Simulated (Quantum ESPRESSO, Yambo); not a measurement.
# Te2W (2H monolayer): G0W0 with Yambo, start to end, part 3 of 3

Wanted: ground state, empty states, screening and self-energy for Te2W (2H monolayer).

Quantum ESPRESSO 7.5 and Yambo 5.3.0; PBE and many-body steps on it, plane waves. Known limits of the many-body steps: not at the basis limit; no spin-orbit coupling.

So far. Step 3 (Bands along the symmetry lines): The gap is 1.052 eV, as in the run before at this level. Step 4 (Empty states on the mesh, 6×6×1 mesh, 279 bands): On this mesh the gap is 1.052 eV.

### 6. Screening and self-energy, 6×6×1 mesh, 279 bands, screening to 136.1 eV

Now the one-shot GW correction: screening in the RPA, then the self-energy of the levels asked for.

This step: G0W0 on PBE, plane waves, norm-conserving pseudopotentials.

Input file gw3.in:

```
HF_and_locXC
gw0
dyson
ppa
em1d
rim_cut
rim_w
RandQpts= 3000000
RandGvec= 100 RL
CUTGeo= "slab z"
RandGvecW= 9 RL
EXXRLvcs= 88 Ry
VXCRLvcs= 352 Ry
Chimod= "HARTREE"
% BndsRnXp
 1 | 279 |
%
NGsBlkXp= 10 Ry
% LongDrXp
 1 | 1 | 0 |
%
% GbndRnge
 1 | 279 |
%
DysSolver= "n"
ExtendOut
PPAPntXp= 27.21138 eV
% QPkrange
 7 | 7 | 30 | 33 |
 1 | 1 | 30 | 33 |
%
```

Launch:

```sh
OMP_NUM_THREADS=1 mpirun -n 4 yambo -F gw3.in -J gw3 -C gw3 > gw3.log
```

What it wrote:

```text
 Yambo, version 5.3.0

 [02] CORE Variables Setup
 =========================

  [... cell, symmetries and grids as in the set-up ...]

  [02.05] Energies & Occupations
  ==============================

  [X] === General ===
  [X] Electronic Temperature                        :  0.000000  0.000000 [eV K]
  [X] Bosonic    Temperature                        :  0.000000  0.000000 [eV K]
  [X] Finite Temperature mode                       : no
  [X] El. density                                   :  0.33169E+24 [cm-3]
  [X] Fermi Level                                   :  2.903854 [eV]

  [X] === Gaps and Widths ===
  [X] Conduction Band Min                           :  1.051632 [eV]
  [X] Valence Band Max                              :  0.000000 [eV]
  [X] Filled Bands                                  :  31
  [X] Empty Bands                                   :   32  279
  [X] Direct Gap                                    :  1.051632 [eV]
  [X] Direct Gap localized at k                     :   7
  [X] Indirect Gap                                  :  1.051632 [eV]
  [X] Indirect Gap between kpts                     :   7   7
  [X] Last valence band width                       :  0.859828 [eV]
  [X] 1st conduction band width                     :  1.956923 [eV]

 [03] Transferred momenta grid and indexing
 ==========================================

 IBZ Q-points                                      :   7
 BZ  Q-points                                      :   36

 K/Q-points units:
 rlu = crystal or reduced units; cc = cartesian coordinates; iku = interal k-units

 Q [1]          [rlu]:  0.000000  0.000000  0.000000
 Q [2]          [rlu]: -0.18143E-16  0.16667       0.0000
 Q [3]          [rlu]: -0.36286E-16  0.33333       0.0000
 Q [4]          [rlu]:  0.54429E-16 -0.50000       0.0000
 Q [5]          [rlu]:  0.166667  0.166667  0.000000
 Q [6]          [rlu]:  0.166667  0.333333  0.000000
 Q [7]          [rlu]:  0.333333  0.333333  0.000000

 [04] Coloumb potential Random Integration (RIM)
 ===============================================

 Performing RIM of v_slab

  [04.01] RIM initialization
  ==========================

  * Diagonal components only detected *

  8 x (sBL volume)        :  0.043699 [a.u.]
  sBZ random points       :  3000000
  Points outside the sBZ  :  24001124
  RL volume               :  0.196647 [a.u.]
  Integrated volume       :  0.196638 [a.u.]

  [04.02] RIM integrals
  =====================

  Gamma point sphere radius             :  0.042166 [a.u.]
  Points outside the sphere             :  2398760
  [Int_sBZ(q=0) 1/q^2]*(Vol_sBZ)^(-1/3) =:  7.597064
                                 should be <:  7.795600

  Summary of Coulomb integrals for non-metallic bands |Q|[au] RIM/Bare

  Q [1] 0.100000E-4 0.974532 * Q [2] 0.179581 1.053537
  Q [5] 0.311044 1.038070 * Q [3] 0.359163 1.031120
  Q [6] 0.475128 1.019383 * Q [4] 0.538744 1.015635
  Q [7] 0.622088 1.011488
  Non-periodic chartesian directions : none
  Optical renormalization            :  32.12534 [au]
  Polarizability dimension           : length

 [05] Coloumb potential CutOffslab
 =================================

 Cut directionsZ
 Slab Cutoff:Z
 Symmetry test passed : yes

 [06] Dipoles
 ============

  [06.01] Setup: observables and procedures
  =========================================

  [WARNING] [x,Vnl] slows the Dipoles computation. To neglect it rename the ns.kb_pp file

 [07] Dynamic Dielectric Matrix (PPA)
 ====================================

 [WR./gw3//ndb.pp]---------------------------------------------------------------
  Brillouin Zone Q/K grids (IBZ/BZ)                :    7   36    7   36
  RL vectors                                       :  21101 [WF]
  Coulomb cutoff potential                         : slab z
  Electronic Temperature                           :  0.000000 [K]
  Bosonic    Temperature                           :  0.000000 [K]
  PPA    diel. fun.  energies                      : Perdew, Burke & Ernzerhof(X)+Perdew, Burke & Ernzerhof(C)
  wavefunctions                                    : Perdew, Burke & Ernzerhof(X)+Perdew, Burke & Ernzerhof(C)
  Global Gauge                                     : length
  X matrix size                                    :   699
  X band range                                     :    1  279
  X e/h energy range                               : -1.000000 -1.000000 [eV]
  X Time ordering                                  : R
  X Hxc Kernel                                     : HARTREE
  X Drude frequency                                :  0.000000  0.000000
  X poles                                          :  100.0000 [o/o]
  RL vectors in the sum                            :  21101
  [r,Vnl] included                                 : yes
  Field direction                                  :  0.707107E-5  0.707107E-5   0.00000
  BZ energy Double Grid                            : no
  BZ energy DbGd points                            : 0
  BZ Q point size factor                           : -1.000000
  X Optical Averaged directions                    : none

 [08] Local Exchange-Correlation + Non-Local Fock
 ================================================

 [VXC] Plane waves :  140513
 [EXS] Plane waves :  17501

 QP @ state[ 1 ] K range:  1  1
 QP @ state[ 1 ] b range:   30   33
 QP @ state[ 2 ] K range:   7   7
 QP @ state[ 2 ] b range:   30   33

 [xc] Functional : Perdew, Burke & Ernzerhof(X)+Perdew, Burke & Ernzerhof(C)
 [xc] LIBXC used to calculate xc functional
  PP Number of Atomic Species                      :  2
  NLCC RL compoments                               :  140513
  PP Number of Atomic Species                      :  2
  NLCC RL compoments                               :  140513

 [xc] E_xc :  -48.53672 [Ha]
      E_xc :  -97.07345 [Ry]

  Local XC kind (lXC) : Perdew, Burke & Ernzerhof(X)+Perdew, Burke & Ernzerhof(C)
  Non-Local XC kind (nlXC) : Hartree-Fock

  Corrections @ K [1] :  [eV]
 <30|nlXC|30> = -16.56206  0.44257E-18 <30|lXC|30> = -15.69477 -0.75527E-15
 <31|nlXC|31> = -14.81687  0.42187E-17 <31|lXC|31> = -14.15362 -0.28323E-15
 <32|nlXC|32> = -10.57776 -0.30790E-18 <32|lXC|32> = -14.71679 -0.23602E-16
 <33|nlXC|33> = -10.57775 -0.20786E-18 <33|lXC|33> = -14.71679  0.37763E-15

  Corrections @ K [7] :  [eV]
 <30|nlXC|30> = -16.28050 -0.13871E-17 <30|lXC|30> = -14.09000 -0.14161E-15
 <31|nlXC|31> = -14.70542  0.10596E-16 <31|lXC|31> = -14.67974  0.000000
 <32|nlXC|32> = -11.44406  0.17195E-17 <32|lXC|32> = -15.56507  0.14161E-15
 <33|nlXC|33> = -9.681105  0.94506E-18 <33|lXC|33> = -13.95716  0.000000

  [08.01] Hartree-Fock occupations report
  =======================================

  [Hartree-Fock] === General ===
  [Hartree-Fock] Electronic Temperature             :  0.000000  0.000000 [eV K]
  [Hartree-Fock] Bosonic    Temperature             :  0.000000  0.000000 [eV K]
  [Hartree-Fock] Finite Temperature mode            : no
  [Hartree-Fock] El. density                        :  0.33169E+24 [cm-3]
  [Hartree-Fock] Fermi Level                        :  2.903854 [eV]

  [Hartree-Fock] === Gaps and Widths ===
  [Hartree-Fock] Conduction Band Min                :  1.343402 [eV]
  [Hartree-Fock] Valence Band Max                   : -0.025681 [eV]
  [Hartree-Fock] Filled Bands                       :  31
  [Hartree-Fock] Empty Bands                        :   32  279
  [Hartree-Fock] Direct Gap                         :  1.972921 [eV]
  [Hartree-Fock] Direct Gap localized at k          :   5
  [Hartree-Fock] Indirect Gap                       :  1.369083 [eV]
  [Hartree-Fock] Indirect Gap between kpts          :   7   5
  [Hartree-Fock] Last valence band width            :  1.145664 [eV]
  [Hartree-Fock] 1st conduction band width          :  5.804180 [eV]

 [09] Dyson equation: Newton solver
 ==================================

  [09.01] RIM-W interpolation
  ===========================

  [WARNING] RIM-W works only for 2D semiconductors with slab cutoff
  Found compatible q grid: 2D
  q_min[ 1 ]:  0.16667      0.21503E-11   0.0000     [rlu]
   0.166667  0.083333  0.000000 [iku]
  q_min[ 2 ]:  0.18143E-16  0.16667       0.0000     [rlu]
   0.18143E-16  0.16667       0.0000     [iku]
  G-vectors :   9
  G-vectors loaded:   63
  Number of interpolated frequencies:  2

  Evaluating coefficients q = 0
  Evaluating coefficients q = 0

  [09.02] RIM-W integrals
  =======================

  8 x (sBL volume)        :  0.043699 [a.u.]
  sBZ random points       :  3000000
  Points outside the sBZ  :  24001124
  RL volume               :  0.196647 [a.u.]
  Integrated volume       :  0.196638 [a.u.]

  [09.03] RIM integrals
  =====================

  Comparison between head Wc = W - v averages: < Wc > [au] RIM-W/RIM

   < -Wc [Q = 1] > 0.427104E-1 0.846945E-4 * < -Wc [Q = 2] > 0.005412 0.005229
   < -Wc [Q = 3] > 0.967703E-3 0.949550E-3 * < -Wc [Q = 4] > 0.331400E-3 0.328030E-3
   < -Wc [Q = 5] > 0.001403 0.001370 * < -Wc [Q = 6] > 0.465559E-3 0.460455E-3
   < -Wc [Q = 7] > 0.224640E-3 0.223126E-3

  Comparison between head Wc = W - v averages: < Wc > [au] RIM-W/RIM

   < -Wc [G = 1,G`=0] > 0.427104E-1 0.846945E-4 * < -Wc [G = 2,G`=0] >-0.002461 0.000000
   < -Wc [G = 3,G`=0] >-0.002461 0.000000 * < -Wc [G = 4,G`=0] >-0.347492E-4  0.00000
   < -Wc [G = 5,G`=0] >-0.347492E-4  0.00000 * < -Wc [G = 6,G`=0] > 0.175023E-3  0.00000
   < -Wc [G = 7,G`=0] > 0.175023E-3  0.00000 * < -Wc [G = 8,G`=0] >-0.175115E-4  0.00000
   < -Wc [G = 9,G`=0] >-0.175115E-4  0.00000

 [10] G0W0 (W PPA)
 =================

 [  GW  ] Bands range     :    1  279
 [GW/PPA] G damping       :  0.100000 [eV]

 QP @ state[ 1 ] K range:  1  1
 QP @ state[ 1 ] b range:   30   33
 QP @ state[ 2 ] K range:   7   7
 QP @ state[ 2 ] b range:   30   33

  Sc/G bands                                       :    1  279
  Sc/G damping                                     :  0.100000 ev
  Sc bands terminator                              : no
  Sx RL components                                 :  17501

  QP @ state[ 1 ] K range                          :  1  1
  QP @ state[ 1 ] b range                          :   30   33
  QP @ state[ 2 ] K range                          :   7   7
  QP @ state[ 2 ] b range                          :   30   33
  GF energies kind                                 : Perdew, Burke & Ernzerhof(X)+Perdew, Burke & Ernzerhof(C)
  GF WF`s kind                                     : Perdew, Burke & Ernzerhof(X)+Perdew, Burke & Ernzerhof(C)
  Xs energies kind                                 : Perdew, Burke & Ernzerhof(X)+Perdew, Burke & Ernzerhof(C)
  Xs WF`s kind                                     : Perdew, Burke & Ernzerhof(X)+Perdew, Burke & Ernzerhof(C)

 [14] Game Over & Game summary
```

Numbers from this step:

```yaml
g0w0_gap_on_the_points_computed: 1.714 eV
starting_gap_on_the_mesh: 1.052 eV
k_of_the_valence_top: 0.3333, 0.3333, 0
k_of_the_conduction_bottom: 0.3333, 0.3333, 0
least_direct_g0w0_gap_on_the_computed_points: 1.714 eV
z_at_the_valence_top: 0.7307
z_at_the_conduction_bottom: 0.7249
```

The gap on the mesh goes from 1.05 eV to 1.71 eV, a correction of +0.66 eV.

Limits: finite bands, cutoff and mesh; no spin-orbit coupling. v1 is the top filled band, c1 the lowest empty one. The levels before and after the correction (eV, zero at the valence-band top of each column):

```tsv
	conduction bottom	valence top
Kohn-Sham	1.05	0.00
G0W0	1.71	0.00
```

```tsv
	level	energy (eV)
Kohn-Sham	(0.333 0.333 0) v2	-1.894
Kohn-Sham	(0.333 0.333 0) v1	0.000
Kohn-Sham	(0.333 0.333 0) c1	1.052
Kohn-Sham	(0.333 0.333 0) c2	2.068
G0W0	(0.333 0.333 0) v2	-2.270
G0W0	(0.333 0.333 0) v1	0.000
G0W0	(0.333 0.333 0) c1	1.714
G0W0	(0.333 0.333 0) c2	2.693
```

### 7. Where the time went

Times are wall times on the hardware named with each run, good to a factor of about two.

```tsv
step	time	memory (GiB)
ground state	92 s	0.9
bands along the symmetry lines	26 s	0.64
empty states on the mesh	3.4 min	2.0
```

### 8. What came out

| Quantity | Value |
| --- | --- |
| PBE gap | 1.05 eV, direct |
| G0W0 gap on the mesh | 1.71 eV |
| GW settings | 6×6×1 mesh, 279 bands, screening to 136.1 eV, Godby-Needs plasmon pole |
| known limits | not at the basis limit; no spin-orbit coupling |

What this shows: G0W0 moves the gap on the mesh from 1.05 eV to 1.71 eV (+0.66 eV), with Z of 0.73 and 0.72 at the edges. Only 2 of the mesh's irreducible points were corrected, so a valley elsewhere could overtake. The dearest step here is «screening and self-energy». Bands and cutoff are finite, so the gap is not at the basis limit. The miss can reach some tenths of an eV and take either sign; the mesh is an error of its own. In the G0W0 run levels were corrected at 2 k points alone, so a gap called «on the mesh» is the least over those, and an edge elsewhere would be missed. The many-body steps are scalar-relativistic: spin-orbit coupling is not in them.

[Paths, hosts, dates, memory and timing lines, banners, echoed tables and standing remarks are left out of the program output.]

[Logs are printed without paths, hosts, clocks, repeated set-up lines and the standing remarks that a program may print on its own settings, such as how far it seeks lower states.]

[Runs of the session that timed out or met a known fault of the program may be left out.]

[Hosts, paths, dates, database ids (printed as entryN), source tags and the programs' standing remarks are cut or masked in the printed files.]
